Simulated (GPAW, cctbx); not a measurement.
## Reading charge transfer from structure factors

Na2Tl2ZnTe4, Fmm2 (no. 42), a = 10.7172 Å, b = 13.7963 Å, c = 7.5136 Å, α = 90.00°, β = 90.00°, γ = 90.00°.

```csv
atom,mult.,x,y,z
Tl1,8,1/4,3/4,0.0691
Te1,8,0.2851,0,0.6666
Te2,8,0,0.8331,0.7885
Zn1,4,0,0,0.9827
Na1,8,0,0.8831,0.3824
```

The start was made by putting kin elements into a known structure type; the compound need not exist, or be stable, in this form.

Absolute values of the static structure factors of the conventional cell from DFT (PBE, GPAW) against free spherical atoms, in electrons:

| hkl | d (Å) | free atoms | crystal |
| --- | --- | --- | --- |
| 020 | 6.898 | 306.51 | 306.40 |
| 111 | 5.619 | 181.23 | 181.41 |
| 200 | 5.359 | 388.73 | 388.49 |
| 220 | 4.232 | 190.95 | 188.97 |
| 002 | 3.757 | 504.44 | 505.47 |
| 131 | 3.683 | 394.96 | 396.19 |
| 040 | 3.449 | 803.05 | 803.07 |
| 022 | 3.299 | 303.70 | 304.06 |
| 311 | 3.142 | 335.42 | 336.09 |
| 202 | 3.076 | 1057.51 | 1057.58 |

**Question.** Which way does charge move, and which reflections show it best?

Project each element's phase sum on the total phase. At low angle |F| should rise if density moves to atoms that scatter in phase and fall if it moves to atoms that scatter against it.

| hkl | Tl in phase | Te in phase | Zn in phase | Na in phase | change (e) | (%) |
| --- | --- | --- | --- | --- | --- | --- |
| 020 | +8.0 | -4.0 | -4.0 | -0.8 | -0.11 | 0.0 |
| 111 | 0.0 | +2.7 | +3.7 | -5.8 | +0.18 | +0.1 |
| 200 | +8.0 | -0.8 | -4.0 | -8.0 | -0.24 | -0.1 |
| 220 | +8.0 | -11.3 | +4.0 | +0.8 | -1.99 | -1.0 |
| 002 | +5.9 | +3.7 | -1.0 | -8.0 | +1.04 | +0.2 |
| 131 | 0.0 | +8.8 | +0.5 | -2.3 | +1.24 | +0.3 |
| 040 | +8.0 | +4.0 | +4.0 | -7.8 | +0.01 | 0.0 |
| 022 | +6.5 | -1.7 | -3.6 | +0.1 | +0.36 | +0.1 |

Low-angle reflections that set elements apart and change by more than 0.05 e: 020, 111, 200, 220, 002, 131 and 022. The real-space density gives Voronoi charges Tl +0.15, Te -0.19, Zn +0.14, Na +0.15 e. The signs that these charges predict hold for 020, 111, 220, 002 and 131 and fail for 200 and 022, so the simple rule can't give the direction here. The reflections see the density near the nuclei and the atoms' change of size and shape; Voronoi cells count what crosses the midplanes.

Measured cost of the runs behind these results (Na2Tl2ZnTe4), on shared hosts:

| program | run | level | atoms | k-mesh | cutoff | hardware | wall time |
| --- | --- | --- | --- | --- | --- | --- | --- |
| GPAW | relaxation | PBE | 9 | 3×3×3 | 570 eV | 4 MPI ranks of Arm Neoverse V2 | 14 min |
| GPAW | SCF and density | PBE | 9 | 4×4×4 | 450 eV | 4 MPI ranks of Arm Neoverse V2 | 44 s |
| cctbx | structure factors | – | – | – | – | 1 thread of Arm Neoverse V2 | 0.29 s |

Each time is that of one step. Some steps read the files of earlier runs, which need not all be listed here.

[Outputs are excerpts: Python notices, other lines and further rows are left out; steps that failed or that the build refused (PBEsol, TPSS) are not shown.]

[Logs are printed without paths, hosts, clocks, repeated set-up lines and the standing remarks that a program may print on its own settings, such as how far it seeks lower states.]
